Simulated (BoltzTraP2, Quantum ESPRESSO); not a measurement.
## PbO (invented, started as wurtzite): band edges, effective masses and transport

How do electrons and holes move in PbO (invented, started as wurtzite)? Find the band edges, their curvature and the transport coefficients against doping.

Main program and level: Quantum ESPRESSO 7.5; DFT PBEsol, scalar-relativistic, plane waves, PseudoDojo stringent norm-conserving pseudopotentials.

Report form: the programs' logs are mostly left out.

## Step 1: Starting point

It takes space group P6_3mc (No. 186, hexagonal). Conventional cell: a = 3.511 Å, b = 3.511 Å, c = 5.733 Å, α = 90.00°, β = 90.00°, γ = 120.00°. Nearest to Pb lie 4 O at 2.15 Å. O has 4 Pb at 2.15 Å nearest. Farther neighbours and most contacts between anions are not listed.

## Step 2: A first look on a coarse mesh

A coarse mesh with broad smearing shows cheaply whether there is a gap and how far the cell is from rest. The later settings follow from it.

Contents of probe.in:

```
 &control
    calculation='scf',
    prefix='x',
    outdir='./tmp',
    pseudo_dir='./pseudo',
    tprnfor=.true.,
    tstress=.true.,
    verbosity='high',
 /
 &system
    ibrav=0,
    nat=4,
    ntyp=2,
    ecutwfc=92.0,
    occupations='smearing',
    smearing='gaussian',
    degauss=0.01,
 /
 &electrons
    conv_thr=1.0d-07,
    mixing_beta=0.7,
    electron_maxstep=100,
 /
ATOMIC_SPECIES
 Pb    207.2000  Pb.upf
 O      15.9990  O.upf
CELL_PARAMETERS angstrom
     3.510938717    0.000000000    0.000000000
    -1.755469358    3.040562120    0.000000000
     0.000000000    0.000000000    5.733360000
ATOMIC_POSITIONS crystal
 Pb     0.333333333   0.666666667   0.000000000
 Pb     0.666666667   0.333333333   0.500000000
 O      0.333333333   0.666666667   0.375000000
 O      0.666666667   0.333333333   0.875000000
K_POINTS automatic
 6 6 4 0 0 0
```

Started as:

```console
> OMP_NUM_THREADS=1 mpirun -n 4 pw.x -nk 4 -in probe.in > probe.out
```

Wall time 16 s (4 MPI ranks of Arm Neoverse V2, shared host); peak memory 0.11 GiB.

A gap read on the k-mesh alone can miss the band edges.

This step gave:

* free energy: -12300.5792 eV
* energy per atom: -3075.1448 eV
* volume per atom: 15.30 Å³
* pressure: 48.86 GPa
* gap on the ground-state mesh: 0.9989 eV

Force by atom:

```
atom  x (eV/Å)  y (eV/Å)  z (eV/Å)   size
 Pb1     0.000     0.000     0.137  0.137
 Pb2     0.000     0.000     0.137  0.137
  O3     0.000     0.000    -0.137  0.137
  O4     0.000     0.000    -0.137  0.137
```

The cell starts compressed (48.9 GPa), and the mesh shows a gap of 1.00 eV.

## Step 3: Relaxation

Gaps and masses hang on the geometry, which is therefore relaxed at this level first.

Contents of relax.in:

```
 &control
    calculation='vc-relax',
    prefix='x',
    outdir='./tmp',
    pseudo_dir='./pseudo',
    tprnfor=.true.,
    tstress=.true.,
    forc_conv_thr=2.0d-05,
    etot_conv_thr=1.0d-07,
    nstep=40,
 /
 &system
    ibrav=0,
    nat=4,
    ntyp=2,
    ecutwfc=92.0,
    occupations='fixed',
    nbnd=30,
 /
 &electrons
    conv_thr=1.0d-11,
    mixing_beta=0.7,
    electron_maxstep=100,
 /
 &ions
 /
 &cell
    press_conv_thr=0.1,
 /
ATOMIC_SPECIES
 Pb    207.2000  Pb.upf
 O      15.9990  O.upf
CELL_PARAMETERS angstrom
     3.510938717    0.000000000    0.000000000
    -1.755469358    3.040562120    0.000000000
     0.000000000    0.000000000    5.733360000
ATOMIC_POSITIONS crystal
 Pb     0.333333333   0.666666667   0.000000000
 Pb     0.666666667   0.333333333   0.500000000
 O      0.333333333   0.666666667   0.375000000
 O      0.666666667   0.333333333   0.875000000
K_POINTS automatic
 9 9 4 0 0 0
```

Started as:

```console
> OMP_NUM_THREADS=1 mpirun -n 4 pw.x -nk 4 -in relax.in > relax.out
```

It took 8.2 min on 4 MPI ranks; peak memory 0.15 GiB.

Relaxation path:

```
step  energy less that of the first step (eV)  largest force (eV/Å)  volume (Å³)
   1                                   0.0000                0.1359        61.20
   2                                  -2.5994                0.0153        77.76
   3                                  -2.7505                0.0050        82.30
   4                                  -2.7694                0.0134        84.49
   5                                  -2.7698                0.0158        84.72
   6                                  -2.7703                0.0197        84.90
   7                                  -2.7711                0.0244        85.04
   8                                  -2.7721                0.0300        85.14
   9                                  -2.7735                0.0370        85.20
  10                                  -2.7754                0.0470        85.21
  11                                  -2.7776                0.0622        85.11
  12                                  -2.7797                0.0853        84.76
  13                                  -2.7811                0.0765        84.45
  14                                  -2.7829                0.0326        83.89
  15                                  -2.7832                0.0185        83.77
  16                                  -2.7833                0.0040        83.77
  17                                  -2.7833                0.0001        83.81
  18                                  -2.7833                0.0001        83.83
  19                                  -2.8493                0.0001        83.83
```

```
     cell as run  before  after   change
           a (Å)   3.511  4.044  +15.2 %
           b (Å)   3.511  4.044  +15.2 %
           c (Å)   5.733  5.918   +3.2 %
volume (Å³/atom)   15.30  20.96  +37.0 %
```

The atoms that moved most (Å, as changes of fractional coordinates times the final cell):

```
atom     dx     dy      dz  length
 Pb1  0.000  0.000  -0.061   0.061
  O3  0.000  0.000   0.061   0.061
  O4  0.000  0.000   0.061   0.061
 Pb2  0.000  0.000  -0.061   0.061
```

The relaxed structure:

```xyz
4
Lattice="4.0441 0.0000 0.0000 -2.0221 3.5023 0.0000 0.0000 0.0000 5.9185" Properties=species:S:1:pos:R:3 pbc="T T T"
Pb    0.0000    2.3349   -0.0613
Pb    2.0221    1.1674    2.8980
O     0.0000    2.3349    2.2807
O     2.0221    1.1674    5.2399
```

This step gave:

| Property | Result |
| --- | --- |
| free energy | -12303.4284 eV |
| energy per atom | -3075.8571 eV |
| volume per atom | 20.96 Å³ |
| pressure | 1.334 GPa |
| gap on the ground-state mesh | 1.889 eV |

The relaxation ends with a largest force of 8.1e-5 eV/Å.

## Step 4: Ground state

The self-consistent density of the unstrained cell, on which its band runs build.

Contents of scf.in:

```
 &control
    calculation='scf',
    prefix='x',
    outdir='./tmp',
    pseudo_dir='./pseudo',
    tprnfor=.true.,
    tstress=.true.,
 /
 &system
    ibrav=0,
    nat=4,
    ntyp=2,
    ecutwfc=92.0,
    occupations='fixed',
    nbnd=30,
 /
 &electrons
    conv_thr=1.0d-12,
    mixing_beta=0.7,
    electron_maxstep=100,
 /
ATOMIC_SPECIES
 Pb    207.2000  Pb.upf
 O      15.9990  O.upf
CELL_PARAMETERS angstrom
     4.044100745    0.000000000    0.000000000
    -2.022050372    3.502293980    0.000000000
     0.000000000    0.000000000    5.918473755
ATOMIC_POSITIONS crystal
 Pb     0.333333333   0.666666667  -0.010354232
 Pb     0.666666667   0.333333333   0.489645768
 O      0.333333333   0.666666667   0.385354232
 O      0.666666667   0.333333333   0.885354232
K_POINTS automatic
 9 9 4 0 0 0
```

Started as:

```console
> OMP_NUM_THREADS=1 mpirun -n 4 pw.x -nk 4 -in scf.in > scf.out
```

The job ended after 49 s (4 MPI ranks; peak memory 0.15 GiB; 3.3 min of CPU time).

At this level the gap is 1.89 eV on the k-mesh of the self-consistent run, which can miss the band edges.

## Step 5: Band mesh and path

Transport needs the bands over the whole zone. They are solved at fixed density on 18×18×10 points, with empty bands.

nscf.in, as its differences from scf.in of step 4:

```diff
@@ -1,3 +1,4 @@
  &control
-    calculation='scf',
+  verbosity = 'high'
+    calculation='nscf',
     prefix='x',
@@ -5,6 +6,5 @@
     pseudo_dir='./pseudo',
-    tprnfor=.true.,
-    tstress=.true.,
  /
  &system
+  nbnd = 38
     ibrav=0,
@@ -14,5 +14,6 @@
     occupations='fixed',
-    nbnd=30,
  /
  &electrons
+  diago_full_acc = .true.
+  diago_thr_init = 1.0d-9
     conv_thr=1.0d-12,
@@ -34,2 +35,2 @@
 K_POINTS automatic
- 9 9 4 0 0 0
+ 18 18 10 0 0 0
```

Started as:

```console
> OMP_NUM_THREADS=1 mpirun -n 4 pw.x -nk 4 -in nscf.in > nscf.out
```

It took 2 min on 4 MPI ranks; peak memory 0.09 GiB.

This step gave:

| Item | Value |
| --- | --- |
| gap on the band mesh | 1.766 eV |

## Step 6: Bands along a path

The levels are followed along a path through the zone.

A path through the symmetry points, for the eye.

bands.in, as its differences from nscf.in of step 5:

```diff
@@ -2,3 +2,3 @@
   verbosity = 'high'
-    calculation='nscf',
+    calculation='bands',
     prefix='x',
@@ -34,3 +34,12 @@
  O      0.666666667   0.333333333   0.885354232
-K_POINTS automatic
- 18 18 10 0 0 0
+K_POINTS crystal
+ 75
+   0.000000000  0.000000000  0.000000000 1
+   0.062500000  0.000000000  0.000000000 1
+   0.125000000  0.000000000  0.000000000 1
+   0.187500000  0.000000000  0.000000000 1
+   0.250000000  0.000000000  0.000000000 1
+   0.312500000  0.000000000  0.000000000 1
+   0.375000000  0.000000000  0.000000000 1
+   0.437500000  0.000000000  0.000000000 1
+      [... 67 more points cut here ...]
```

Started as:

```console
> OMP_NUM_THREADS=1 mpirun -n 4 pw.x -nk 4 -in bands.in > bands.out
```

Wall time 39 s (4 MPI ranks); peak memory 0.09 GiB; 2.6 min of CPU time.

Electronic bands along the path, in eV, zero at the Fermi or highest occupied level of the dense run; v1 is the highest filled band, c1 the lowest empty one:

```
    point     v4     v3     v2     v1    c1    c2    c3    c4
        Γ  -2.85  -2.33  -2.33  -2.27  3.25  5.00  5.00  5.69
  halfway  -2.61  -2.56  -1.73  -1.03  2.76  3.57  4.10  5.43
        M  -3.18  -2.80  -1.09  -0.48  2.00  2.93  4.49  5.47
  halfway  -3.30  -3.12  -0.64  -0.11  2.41  3.17  4.54  5.07
        K  -3.65  -3.36  -0.09  -0.09  3.22  3.58  4.17  4.17
  halfway  -2.75  -2.69  -1.46  -0.69  2.83  3.45  3.90  5.36
        Γ  -2.85  -2.33  -2.33  -2.27  3.25  5.00  5.00  5.69
  halfway  -2.48  -2.43  -2.43  -2.05  3.08  5.03  5.03  5.06
        A  -2.65  -2.65  -1.93  -1.93  3.33  3.33  5.19  5.19
  halfway  -3.00  -3.00  -1.12  -1.12  2.34  2.34  4.89  4.89
        L  -3.07  -3.07  -0.87  -0.87  1.86  1.86  4.77  4.77
  halfway  -2.87  -2.87  -0.48  -0.48  2.00  2.00  3.98  3.98
        H  -2.80  -2.80  -0.17  -0.17  2.25  2.25  3.30  3.30
  halfway  -3.00  -3.00  -0.89  -0.89  2.24  2.24  4.55  4.55
        A  -2.65  -2.65  -1.93  -1.93  3.33  3.33  5.19  5.19
jump to L  -3.07  -3.07  -0.87  -0.87  1.86  1.86  4.77  4.77
  halfway  -2.96  -2.89  -1.21  -0.48  1.83  2.45  4.40  5.71
        M  -3.18  -2.80  -1.09  -0.48  2.00  2.93  4.49  5.47
jump to H  -2.80  -2.80  -0.17  -0.17  2.25  2.25  3.30  3.30
  halfway  -3.25  -3.25  -0.12  -0.12  2.98  2.98  3.23  3.45
        K  -3.65  -3.36  -0.09  -0.09  3.22  3.58  4.17  4.17
```

The path shows an indirect gap of 1.76 eV (valence top between K and Γ, conduction bottom between L and M). The least direct gap is 2.30 eV.

## Step 7: Locating the extrema

An extremum need not lie on a mesh point. Small steps around each candidate give slope and curvature, and a Newton step moves towards the true extremum.

Edit bands.in of step 6 so:

```diff
@@ -35,11 +35,11 @@
 K_POINTS crystal
- 75
-   0.000000000  0.000000000  0.000000000 1
-   0.062500000  0.000000000  0.000000000 1
-   0.125000000  0.000000000  0.000000000 1
-   0.187500000  0.000000000  0.000000000 1
-   0.250000000  0.000000000  0.000000000 1
-   0.312500000  0.000000000  0.000000000 1
-   0.375000000  0.000000000  0.000000000 1
-   0.437500000  0.000000000  0.000000000 1
-      [... 67 more points cut here ...]
+ 38
+   0.000000000 -0.500000000  0.400000000 1
+   0.032075015 -0.516037508  0.400000000 1
+   0.000000000 -0.472222222  0.400000000 1
+   0.000000000 -0.500000000  0.446941248 1
+   0.022680461 -0.491698375  0.400000000 1
+   0.022680461 -0.530982085  0.400000000 1
+   0.022680461 -0.511340230  0.433192474 1
+   0.022680461 -0.511340230  0.366807526 1
+      [... 30 more points cut here ...]
```

It took 21 s on 4 MPI ranks; peak memory 0.09 GiB; 85 s of CPU time.

## Step 8: Search between mesh points

Edit bands.in of step 7 so:

```diff
@@ -36,10 +36,10 @@
  38
-   0.000000000 -0.500000000  0.400000000 1
-   0.032075015 -0.516037508  0.400000000 1
-   0.000000000 -0.472222222  0.400000000 1
-   0.000000000 -0.500000000  0.446941248 1
-   0.022680461 -0.491698375  0.400000000 1
-   0.022680461 -0.530982085  0.400000000 1
-   0.022680461 -0.511340230  0.433192474 1
-   0.022680461 -0.511340230  0.366807526 1
+   0.000000000 -0.500000000  0.374228679 1
+   0.010691672 -0.505345836  0.374228679 1
+   0.000000000 -0.490740741  0.374228679 1
+   0.000000000 -0.500000000  0.389875762 1
+   0.007560154 -0.497232792  0.374228679 1
+   0.007560154 -0.510327362  0.374228679 1
+   0.007560154 -0.503780077  0.385292837 1
+   0.007560154 -0.503780077  0.363164521 1
       [... 30 more points cut here ...]
```

Run time: 21 s. Hardware: 4 MPI ranks; peak memory 0.09 GiB.

## Step 9: Effective masses

Central differences along 13 directions give the curvature at each extremum. Two step lengths are used, which the caption names.

Edit bands.in of step 8 so:

```diff
@@ -35,11 +35,11 @@
 K_POINTS crystal
- 38
-   0.000000000 -0.500000000  0.374228679 1
-   0.010691672 -0.505345836  0.374228679 1
-   0.000000000 -0.490740741  0.374228679 1
-   0.000000000 -0.500000000  0.389875762 1
-   0.007560154 -0.497232792  0.374228679 1
-   0.007560154 -0.510327362  0.374228679 1
-   0.007560154 -0.503780077  0.385292837 1
-   0.007560154 -0.503780077  0.363164521 1
-      [... 30 more points cut here ...]
+ 106
+   0.000000000 -0.500000000  0.373615762 1
+   0.025745545 -0.512872773  0.373615762 1
+   0.000000000 -0.477703704  0.373615762 1
+   0.000000000 -0.500000000  0.411293936 1
+   0.018204849 -0.493336563  0.373615762 1
+   0.018204849 -0.524868287  0.373615762 1
+   0.018204849 -0.509102425  0.400258255 1
+   0.018204849 -0.509102425  0.346973270 1
+      [... 98 more points cut here ...]
```

Elapsed: 57 s, on 4 MPI ranks; peak memory 0.09 GiB; 3.8 min of CPU time.

This step gave:

```
gap                             : 1.756 eV
least direct gap at the extrema : 2.356 eV
```

Principal masses from central differences at 0.008 and 0.03 1/Å; none where several bands meet, where no mass tensor could be fitted or where the gap at the point is too small for a parabola; 0.04 and 0.08 1/Å away from Γ, where the plane-wave count jumps with k. Band extrema:

```
      band          point      k1      k2      k3  valleys in the zone  degeneracy  E - E_VBM (eV)  direct gap there (eV)  m1 (m_e)  m2 (m_e)  m3 (m_e)  DOS mass of one valley (m_e)  conductivity mass (m_e)  non-parabolicity (1/eV)
conduction  (0,-0.5,0.37)       0     0.5  0.3736                    6           1           1.756                  2.356     0.731      1.39      1.81                          1.23                     1.14                        -
   valence  (0.29,0.29,0)  0.2886  0.2886       0                    6           1               0                  2.981     0.765      2.86        28                          3.94                     1.77                        -
```

Cartesian directions of the cell. Directional masses, by row:

```
      band          point  branch from the edge  offset from the edge (eV)  m along 100 (m_e)  m along 010 (m_e)  m along 001 (m_e)  m along 110 (m_e)  m along 101 (m_e)  m along 011 (m_e)  m along 111 (m_e)
conduction  (0,-0.5,0.37)                     1                          0               1.39               1.81              0.733               1.58              0.956               1.04               1.14
   valence  (0.29,0.29,0)                     1                          0               1.72              0.945               26.5              0.801               3.24               1.82               1.18
```

The refined gap is 1.756 eV, 133 meV under the value on the ground-state mesh, which misses an extremum. Spin–orbit coupling is left out, and with these heavy atoms it can move the edges and change the masses.

[end of part 1 of 3]

[Launcher and loader lines and one remark on files are left out of these logs.]

[Logs are printed without paths, hosts, clocks, repeated set-up lines and the standing remarks that a program may print on its own settings, such as how far it seeks lower states.]

[Hosts, paths, dates, database ids (printed as entryN), source tags and the programs' standing remarks are cut or masked in the printed files.]
